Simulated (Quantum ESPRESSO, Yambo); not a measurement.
# Quasiparticle gap of BiP (buckled honeycomb monolayer) in Yambo, part 2 of 2

Aim: the G0W0 gap of BiP (buckled honeycomb monolayer) on PBE with spin-orbit coupling, step by step.

Quantum ESPRESSO 7.5 and Yambo 5.3.0; PBE and many-body steps on it, plane waves. Known limits of the many-body steps: not at the basis limit.

So far. Step 3 (Bands along the symmetry lines): The gap is 1.180 eV, −0.014 eV from the run before at this level. Step 4 (Empty states on the mesh, 6×6×1 mesh, 132 bands): On this mesh the gap is 1.194 eV.

## Step 5: Conversion and set-up

This step: Yambo 5.3.0; conversion and set-up on PBE with spin-orbit coupling, plane waves, norm-conserving pseudopotentials.

The states are converted to the many-body program's format and the q mesh is built.

Command:

```bash
$ (cd o/x.save; p2y > p2y.log; mv SAVE ../..); yambo > setup.log
```

Log:

```text
 Yambo, version 5.3.0

 [02] CORE Variables Setup
 =========================

  [02.01] Unit cells
  ==================

  Cell kind             :  HCP
  Atoms in the cell     :  P  Bi
  number of P  atoms    :  1
  number of Bi atoms    :  1

  List of atomic masses
  Mass of P     :  30.97400
  Mass of Bi    :  208.9800

  List of atomic coordinates    : [cc]
  P1       : -0.36736E-09   4.2420       11.832      order 1
  Bi1       :   3.67364   2.12098  14.62370  order 2

  Alat factors          :   7.34729   6.36294  26.45617 [a.u.]
  Direct lattice volume :   1236.83    [a.u.]
  Direct lattice vectors:  A[ 1 ]  A[ 2 ]  A[ 3 ]
   A[ 1 ]:  1.000000 -0.000000  0.000000  [iru]
   7.347288 -0.000000  0.000000  [cc]
   A[ 2 ]: -0.500000  1.000000  0.000000  [iru]
  -3.673644  6.362938  0.000000  [cc]
   A[ 3 ]:  0.000000  0.000000  1.000000  [iru]
    0.00000   0.00000  26.45617  [cc]

  Recip. lattice volume :  0.200552 [a.u.]
  Recip. lattice vectors:  B[ 1 ]  B[ 2 ]  B[ 3 ]
   B[ 1 ]:  1.000000  0.500000  0.000000  [iku]
   0.855171  0.493733 -0.000000  [cc]
   B[ 2 ]:  0.000000  1.000000  0.000000  [iku]
   0.000000  0.987466 -0.000000  [cc]
   B[ 3 ]:  0.000000  0.000000  1.000000  [iku]
  -0.000000 -0.000000  0.237494  [cc]

  [02.02] Symmetries
  ==================

  Inversion symmetry    : yes
  Spatial inversion     : no
  Inversion index       :   7
  K-space Time-reversal : yes
  Magnetic symmetries   : no
  Time-reversal derived K-space symmetries:   7  12
  Group table correct   : yes
  Symmetries units      :  [cc]

   [S  1]:   1.0000       0.0000       0.0000      0.10995E-16   1.0000       0.0000       0.0000       0.0000       1.0000
   [S  2]: -0.500000  0.866025  0.000000 -0.866025 -0.500000  0.000000  0.000000  0.000000  1.000000
   [S  3]: -0.500000 -0.866025  0.000000  0.866025 -0.500000  0.000000  0.000000  0.000000  1.000000
   [S  4]:  -1.0000       0.0000       0.0000     -0.10995E-16   1.0000       0.0000       0.0000       0.0000       1.0000
   [S  5]:  0.500000  0.866025  0.000000  0.866025 -0.500000  0.000000  0.000000  0.000000  1.000000
   [S  6]:  0.500000 -0.866025  0.000000 -0.866025 -0.500000  0.000000  0.000000  0.000000  1.000000
   [S* 7]:  -1.0000      -0.0000      -0.0000     -0.10995E-16  -1.0000      -0.0000      -0.0000      -0.0000      -1.0000
   [S* 8]:  0.500000 -0.866025 -0.000000  0.866025  0.500000 -0.000000 -0.000000 -0.000000 -1.000000
   [S* 9]:  0.500000  0.866025 -0.000000 -0.866025  0.500000 -0.000000 -0.000000 -0.000000 -1.000000
   [S*10]:   1.0000      -0.0000      -0.0000      0.10995E-16  -1.0000      -0.0000      -0.0000      -0.0000      -1.0000
   [S*11]: -0.500000 -0.866025 -0.000000 -0.866025  0.500000 -0.000000 -0.000000 -0.000000 -1.000000
   [S*12]: -0.500000  0.866025 -0.000000  0.866025  0.500000 -0.000000 -0.000000 -0.000000 -1.000000

  [02.03] Reciprocal space
  ========================

[...]
K/Q-points units:
  rlu = crystal or reduced units; cc = cartesian coordinates; iku = interal k-units

  K [1]          [rlu]:  0.000000  0.000000  0.000000
         WF components:  13843
  K [2]          [rlu]:  0.000000  0.166667  0.000000
         WF components:  13823
  K [3]          [rlu]:  0.000000  0.333333  0.000000
         WF components:  13828
  K [4]          [rlu]:  0.000000 -0.500000  0.000000
         WF components:  13836
  K [5]          [rlu]:  0.166667  0.166667  0.000000
         WF components:  13828
  K [6]          [rlu]:  0.166667  0.333333  0.000000
         WF components:  13848
  K [7]          [rlu]:  0.333333  0.333333  0.000000
         WF components:  13896

  [02.05] Energies & Occupations
  ==============================

  [X] === General ===
  [X] Electronic Temperature                        :  0.000000  0.000000 [eV K]
  [X] Bosonic    Temperature                        :  0.000000  0.000000 [eV K]
  [X] Finite Temperature mode                       : no
  [X] El. density                                   :  0.15277E+24 [cm-3]
  [X] Fermi Level                                   : -0.688229 [eV]

  [X] === Gaps and Widths ===
  [X] Conduction Band Min                           :  1.193751 [eV]
  [X] Valence Band Max                              :  0.000000 [eV]
  [X] Filled Bands                                  :  28
  [X] Empty Bands                                   :   29  132
  [X] Direct Gap                                    :  1.205511 [eV]
  [X] Direct Gap localized at k                     :  1
  [X] Indirect Gap                                  :  1.193751 [eV]
  [X] Indirect Gap between kpts                     :  1  3
  [X] Last valence band width                       :  1.579599 [eV]
  [X] 1st conduction band width                     :  0.789636 [eV]

  E @ K [1]:  [eV]
  -152.1905 -152.1905 -108.7780 -108.7780  -84.1599  -84.1599  -84.1267  -84.1267
[...]
occ @ K [1]
[...]
E @ K [2]:  [eV]
[...]
occ @ K [2]
[...]
E @ K [3]:  [eV]
[...]
occ @ K [3]
[...]
E @ K [4]:  [eV]
[...]
occ @ K [4]
[...]
E @ K [5]:  [eV]
[...]
occ @ K [5]
[...]
E @ K [6]:  [eV]
[...]
occ @ K [6]
[...]
E @ K [7]:  [eV]
[...]
occ @ K [7]
[...]
0.000000  0.000000  0.000000  0.000000  0.000000  0.000000  0.000000  0.000000
   0.000000  0.000000  0.000000  0.000000  0.000000  0.000000  0.000000  0.000000

 [03] Transferred momenta grid and indexing
 ==========================================

 IBZ Q-points                                      :   7
 BZ  Q-points                                      :   36

 K/Q-points units:
 rlu = crystal or reduced units; cc = cartesian coordinates; iku = interal k-units

 Q [1]          [rlu]:  0.000000  0.000000  0.000000
 Q [2]          [rlu]:  0.21160E-17  0.16667       0.0000
 Q [3]          [rlu]:  0.42320E-17  0.33333       0.0000
 Q [4]          [rlu]: -0.63479E-17 -0.50000       0.0000
 Q [5]          [rlu]:  0.166667  0.166667  0.000000
 Q [6]          [rlu]:  0.166667  0.333333  0.000000
 Q [7]          [rlu]:  0.333333  0.333333  0.000000

  [03.01] X indexes
  =================

   [03.01.01] Sigma indexes
   ========================

 [06] Game Over & Game summary
```

## Step 6: Screening and self-energy, 6×6×1 mesh, 132 bands, screening to 74.8 eV

G0W0 replaces the xc potential by the self-energy, built once from these orbitals. Only a window of levels is corrected, while the sums run over the empty bands that the input names.

This step: G0W0 on PBE with spin-orbit coupling, plane waves, norm-conserving pseudopotentials.

File gw1.in:

```
HF_and_locXC
gw0
dyson
ppa
em1d
rim_cut
rim_w
RandQpts= 3000000
RandGvec= 100 RL
CUTGeo= "slab z"
RandGvecW= 9 RL
EXXRLvcs= 76 Ry
VXCRLvcs= 304 Ry
Chimod= "HARTREE"
% BndsRnXp
 1 | 132 |
%
NGsBlkXp= 5.5 Ry
% LongDrXp
 1 | 1 | 0 |
%
% GbndRnge
 1 | 132 |
%
DysSolver= "n"
ExtendOut
PPAPntXp= 27.21138 eV
% QPkrange
 1 | 7 | 23 | 32 |
%
```

Command:

```bash
$ OMP_NUM_THREADS=1 mpirun -n 4 yambo -F gw1.in -J gw1 -C gw1 > gw1.log
```

Log:

```text
 Yambo, version 5.3.0

 [02] CORE Variables Setup
 =========================

  [... cell, symmetries and grids as in the set-up ...]

  [02.05] Energies & Occupations
  ==============================

  [X] === General ===
  [X] Electronic Temperature                        :  0.000000  0.000000 [eV K]
  [X] Bosonic    Temperature                        :  0.000000  0.000000 [eV K]
  [X] Finite Temperature mode                       : no
  [X] El. density                                   :  0.15277E+24 [cm-3]
  [X] Fermi Level                                   : -0.688229 [eV]

  [X] === Gaps and Widths ===
  [X] Conduction Band Min                           :  1.193751 [eV]
  [X] Valence Band Max                              :  0.000000 [eV]
  [X] Filled Bands                                  :  28
  [X] Empty Bands                                   :   29  132
  [X] Direct Gap                                    :  1.205511 [eV]
  [X] Direct Gap localized at k                     :  1
  [X] Indirect Gap                                  :  1.193751 [eV]
  [X] Indirect Gap between kpts                     :  1  3
  [X] Last valence band width                       :  1.579599 [eV]
  [X] 1st conduction band width                     :  0.789636 [eV]

 [03] Transferred momenta grid and indexing
 ==========================================

 IBZ Q-points                                      :   7
 BZ  Q-points                                      :   36

 K/Q-points units:
 rlu = crystal or reduced units; cc = cartesian coordinates; iku = interal k-units

 Q [1]          [rlu]:  0.000000  0.000000  0.000000
 Q [2]          [rlu]:  0.21160E-17  0.16667       0.0000
 Q [3]          [rlu]:  0.42320E-17  0.33333       0.0000
 Q [4]          [rlu]: -0.63479E-17 -0.50000       0.0000
 Q [5]          [rlu]:  0.166667  0.166667  0.000000
 Q [6]          [rlu]:  0.166667  0.333333  0.000000
 Q [7]          [rlu]:  0.333333  0.333333  0.000000

 [04] Coloumb potential Random Integration (RIM)
 ===============================================

 Performing RIM of v_slab

  [04.01] RIM initialization
  ==========================

  * Diagonal components only detected *

  8 x (sBL volume)        :  0.044567 [a.u.]
  sBZ random points       :  3000000
  Points outside the sBZ  :  24001124
  RL volume               :  0.200552 [a.u.]
  Integrated volume       :  0.200543 [a.u.]

  [04.02] RIM integrals
  =====================

  Gamma point sphere radius             :  0.038643 [a.u.]
  Points outside the sphere             :  2398760
  [Int_sBZ(q=0) 1/q^2]*(Vol_sBZ)^(-1/3) =:  7.434534
                                 should be <:  7.795600

  Summary of Coulomb integrals for non-metallic bands |Q|[au] RIM/Bare

  Q [1] 0.100000E-4 0.953683 * Q [2] 0.164578 0.973719
  Q [5] 0.285057 1.016874 * Q [3] 0.329155 1.018763
  Q [6] 0.435432 1.016061 * Q [4] 0.493733 1.013914
  Q [7] 0.570114 1.010884
  Non-periodic chartesian directions : none
  Optical renormalization            :  26.45617 [au]
  Polarizability dimension           : length

 [05] Coloumb potential CutOffslab
 =================================

 Cut directionsZ
 Slab Cutoff:Z
 Symmetry test passed : yes

 [06] Dipoles
 ============

  [06.01] Setup: observables and procedures
  =========================================

  [WARNING] [x,Vnl] slows the Dipoles computation. To neglect it rename the ns.kb_pp file

 [07] Dynamic Dielectric Matrix (PPA)
 ====================================

 [WR./gw1//ndb.pp]---------------------------------------------------------------
  Brillouin Zone Q/K grids (IBZ/BZ)                :    7   36    7   36
  RL vectors                                       :  16421 [WF]
  Coulomb cutoff potential                         : slab z
  Electronic Temperature                           :  0.000000 [K]
  Bosonic    Temperature                           :  0.000000 [K]
  PPA    diel. fun.  energies                      : Perdew, Burke & Ernzerhof(X)+Perdew, Burke & Ernzerhof(C)
  wavefunctions                                    : Perdew, Burke & Ernzerhof(X)+Perdew, Burke & Ernzerhof(C)
  Global Gauge                                     : length
  X matrix size                                    :  315
  X band range                                     :    1  132
  X e/h energy range                               : -1.000000 -1.000000 [eV]
  X Time ordering                                  : R
  X Hxc Kernel                                     : HARTREE
  X Drude frequency                                :  0.000000  0.000000
  X poles                                          :  100.0000 [o/o]
  RL vectors in the sum                            :  16421
  [r,Vnl] included                                 : yes
  Field direction                                  :  0.707107E-5  0.707107E-5   0.00000
  BZ energy Double Grid                            : no
  BZ energy DbGd points                            : 0
  BZ Q point size factor                           : -1.000000
  X Optical Averaged directions                    : none

 [08] Local Exchange-Correlation + Non-Local Fock
 ================================================

 [VXC] Plane waves :  110769
 [EXS] Plane waves :  13855

 QP @ state[ 1 ] K range:   1   7
 QP @ state[ 1 ] b range:   23   32

 [xc] Functional : Perdew, Burke & Ernzerhof(X)+Perdew, Burke & Ernzerhof(C)
 [xc] LIBXC used to calculate xc functional
  PP Number of Atomic Species                      :  2
  NLCC RL compoments                               :  110769
  PP Number of Atomic Species                      :  2
  NLCC RL compoments                               :  110769

 [xc] E_xc :  -18.61739 [Ha]
      E_xc :  -37.23477 [Ry]

  Local XC kind (lXC) : Perdew, Burke & Ernzerhof(X)+Perdew, Burke & Ernzerhof(C)
  Non-Local XC kind (nlXC) : Hartree-Fock

  Corrections @ K [1] :  [eV]
 <23|nlXC|23> = -13.73938  0.11290E-16 <23|lXC|23> = -11.68819  0.000000
 <24|nlXC|24> = -13.73938 -0.12512E-16 <24|lXC|24> = -11.68819 -0.18882E-15
 <25|nlXC|25> = -12.44212 -0.42923E-17 <25|lXC|25> = -11.00956 -0.23602E-16
 <26|nlXC|26> = -12.44213 -0.72962E-18 <26|lXC|26> = -11.00956 -0.94408E-16
 <27|nlXC|27> = -13.28462 -0.37398E-18 <27|lXC|27> = -12.19121 -0.18485E-16
 <28|nlXC|28> = -13.28461  0.33009E-18 <28|lXC|28> = -12.19120 -0.35956E-17
 <29|nlXC|29> = -7.844721  0.35141E-19 <29|lXC|29> = -10.99842  0.000000
 <30|nlXC|30> = -7.844719 -0.84507E-18 <30|lXC|30> = -10.99842  0.47204E-16
 <31|nlXC|31> = -7.303802  0.19252E-17 <31|lXC|31> = -11.02863 -0.23602E-16
 <32|nlXC|32> = -7.303793 -0.76901E-18 <32|lXC|32> = -11.02862 -0.59005E-17

  Corrections @ K [2] :  [eV]
[...]
Corrections @ K [3] :  [eV]
[...]
Corrections @ K [4] :  [eV]
[...]
Corrections @ K [5] :  [eV]
[...]
Corrections @ K [6] :  [eV]
[...]
Corrections @ K [7] :  [eV]
[...]
<28|nlXC|28> = -13.33074  0.94230E-17 <28|lXC|28> = -11.11438  0.47204E-16
 <29|nlXC|29> = -6.696572 -0.16705E-17 <29|lXC|29> = -9.932293 -0.70806E-16
 <30|nlXC|30> = -5.936088  0.32292E-18 <30|lXC|30> = -9.351166  0.47204E-16
 <31|nlXC|31> = -6.753660  0.54279E-18 <31|lXC|31> = -10.78984 -0.14161E-15
 <32|nlXC|32> = -5.324512  0.25837E-17 <32|lXC|32> = -9.362272  0.47204E-16

  [08.01] Hartree-Fock occupations report
  =======================================

  [Hartree-Fock] === General ===
  [Hartree-Fock] Electronic Temperature             :  0.000000  0.000000 [eV K]
  [Hartree-Fock] Bosonic    Temperature             :  0.000000  0.000000 [eV K]
  [Hartree-Fock] Finite Temperature mode            : no
  [Hartree-Fock] El. density                        :  0.15277E+24 [cm-3]
  [Hartree-Fock] Fermi Level                        : -0.688229 [eV]

  [Hartree-Fock] === Gaps and Widths ===
  [Hartree-Fock] Conduction Band Min                :  4.189014 [eV]
  [Hartree-Fock] Valence Band Max                   : -1.093411 [eV]
  [Hartree-Fock] Filled Bands                       :  28
  [Hartree-Fock] Empty Bands                        :   29  132
  [Hartree-Fock] Direct Gap                         :  5.452618 [eV]
  [Hartree-Fock] Direct Gap localized at k          :  1
  [Hartree-Fock] Indirect Gap                       :  5.282425 [eV]
  [Hartree-Fock] Indirect Gap between kpts          :  1  3
  [Hartree-Fock] Last valence band width            :  2.702546 [eV]
  [Hartree-Fock] 1st conduction band width          :  1.172336 [eV]

 [09] Dyson equation: Newton solver
 ==================================

  [09.01] RIM-W interpolation
  ===========================

  [WARNING] RIM-W works only for 2D semiconductors with slab cutoff
  Found compatible q grid: 2D
  q_min[ 1 ]:  0.16667      0.23722E-11   0.0000     [rlu]
   0.166667  0.083333  0.000000 [iku]
  q_min[ 2 ]:  0.21160E-17  0.16667       0.0000     [rlu]
   0.21160E-17  0.16667       0.0000     [iku]
  G-vectors :   9
  G-vectors loaded:   61
  Number of interpolated frequencies:  2

  Evaluating coefficients q = 0
  Evaluating coefficients q = 0

  [09.02] RIM-W integrals
  =======================

  8 x (sBL volume)        :  0.044567 [a.u.]
  sBZ random points       :  3000000
  Points outside the sBZ  :  24001124
  RL volume               :  0.200552 [a.u.]
  Integrated volume       :  0.200543 [a.u.]

  [09.03] RIM integrals
  =====================

  Comparison between head Wc = W - v averages: < Wc > [au] RIM-W/RIM

   < -Wc [Q = 1] > 0.362912E-1 0.546748E-4 * < -Wc [Q = 2] > 0.005535 0.005366
   < -Wc [Q = 3] > 0.001045 0.001024 * < -Wc [Q = 4] > 0.349674E-3 0.345578E-3
   < -Wc [Q = 5] > 0.001525 0.001492 * < -Wc [Q = 6] > 0.502307E-3 0.496914E-3
   < -Wc [Q = 7] > 0.233396E-3 0.231769E-3

  Comparison between head Wc = W - v averages: < Wc > [au] RIM-W/RIM

   < -Wc [G = 1,G`=0] > 0.362912E-1 0.546748E-4 * < -Wc [G = 2,G`=0] >-0.001788 0.000000
   < -Wc [G = 3,G`=0] >-0.001788 0.000000 * < -Wc [G = 4,G`=0] > 0.438750E-4  0.00000
   < -Wc [G = 5,G`=0] > 0.438910E-4  0.00000 * < -Wc [G = 6,G`=0] > 0.604900E-4  0.00000
   < -Wc [G = 7,G`=0] > 0.604708E-4  0.00000 * < -Wc [G = 8,G`=0] >-0.141060E-4  0.00000
   < -Wc [G = 9,G`=0] >-0.141047E-4  0.00000

 [10] G0W0 (W PPA)
 =================

 [  GW  ] Bands range     :    1  132
 [GW/PPA] G damping       :  0.100000 [eV]

 QP @ state[ 1 ] K range:   1   7
 QP @ state[ 1 ] b range:   23   32

  Sc/G bands                                       :    1  132
  Sc/G damping                                     :  0.100000 ev
  Sc bands terminator                              : no
  Sx RL components                                 :  13855

  QP @ state[ 1 ] K range                          :   1   7
  QP @ state[ 1 ] b range                          :   23   32
  GF energies kind                                 : Perdew, Burke & Ernzerhof(X)+Perdew, Burke & Ernzerhof(C)
  GF WF`s kind                                     : Perdew, Burke & Ernzerhof(X)+Perdew, Burke & Ernzerhof(C)
  Xs energies kind                                 : Perdew, Burke & Ernzerhof(X)+Perdew, Burke & Ernzerhof(C)
  Xs WF`s kind                                     : Perdew, Burke & Ernzerhof(X)+Perdew, Burke & Ernzerhof(C)

 [14] Game Over & Game summary
```

This step gave:

| Property | Result |
| --- | --- |
| G0W0 gap on the mesh | 1.978 eV |
| starting gap on the mesh | 1.194 eV |
| k of the valence top | 0, 0, 0 |
| k of the conduction bottom | 0, 0.3333, 0 |
| least direct G0W0 gap on the computed points | 2.118 eV |
| Z at the valence top | 0.7184 |
| Z at the conduction bottom | 0.7317 |

The gap on the mesh goes from 1.19 eV to 1.98 eV, a correction of +0.78 eV.

Limits: finite bands, cutoff and mesh. v1 is the top filled band, c1 the lowest empty one. The levels before and after the correction (eV, zero at the valence-band top of each column):

```csv
,conduction bottom,valence top
Kohn-Sham,1.19,0.00
G0W0,1.98,0.00
```

```csv
,level,energy (eV)
Kohn-Sham,Γ v3,-0.209
Kohn-Sham,Γ v2-v1,0.000
Kohn-Sham,Γ c1-c2,1.206
Kohn-Sham,Γ c3,2.817
Kohn-Sham,(0 0.333 0) v3,-1.424
Kohn-Sham,(0 0.333 0) v2,-0.835
Kohn-Sham,(0 0.333 0) v1,-0.630
Kohn-Sham,(0 0.333 0) c1,1.194
Kohn-Sham,(0 0.333 0) c2,1.553
Kohn-Sham,(0 0.333 0) c3,2.985
G0W0,Γ v3,-0.380
G0W0,Γ v2-v1,0.000
G0W0,Γ c1-c2,2.118
G0W0,Γ c3,3.832
G0W0,(0 0.333 0) v3,-1.556
G0W0,(0 0.333 0) v2,-1.016
G0W0,(0 0.333 0) v1,-0.835
G0W0,(0 0.333 0) c1,1.978
G0W0,(0 0.333 0) c2,2.317
G0W0,(0 0.333 0) c3,3.924
```

## Step 7: Where the time went

Times are wall times on the hardware named with each run, good to a factor of about two.

```csv
step,time,memory (GiB)
ground state,89 s,1.3
bands along the symmetry lines,55 s,0.83
empty states on the mesh,1.8 min,1.6
```

## Step 8: What came out

| Quantity | Value |
| --- | --- |
| PBE gap | 1.18 eV, indirect (only 26 meV under the direct gap) |
| G0W0 gap on the mesh | 1.98 eV |
| GW settings | 6×6×1 mesh, 132 bands, screening to 74.8 eV, Godby-Needs plasmon pole |
| known limits | not at the basis limit |

What this shows: G0W0 moves the gap on the mesh from 1.19 eV to 1.98 eV (+0.78 eV), with Z of 0.72 and 0.73 at the edges. The dearest step here is «screening and self-energy». Bands and cutoff are finite, so the gap is not at the basis limit. The miss can reach some tenths of an eV and take either sign; the mesh is an error of its own.

[Paths, hosts, dates, memory and timing lines, banners, echoed tables and standing remarks are left out of the program output.]

[Logs are printed without paths, hosts, clocks, repeated set-up lines and the standing remarks that a program may print on its own settings, such as how far it seeks lower states.]

[Runs of the session that timed out or met a known fault of the program may be left out.]

[Hosts, paths, dates, database ids (printed as entryN), source tags and the programs' standing remarks are cut or masked in the printed files.]
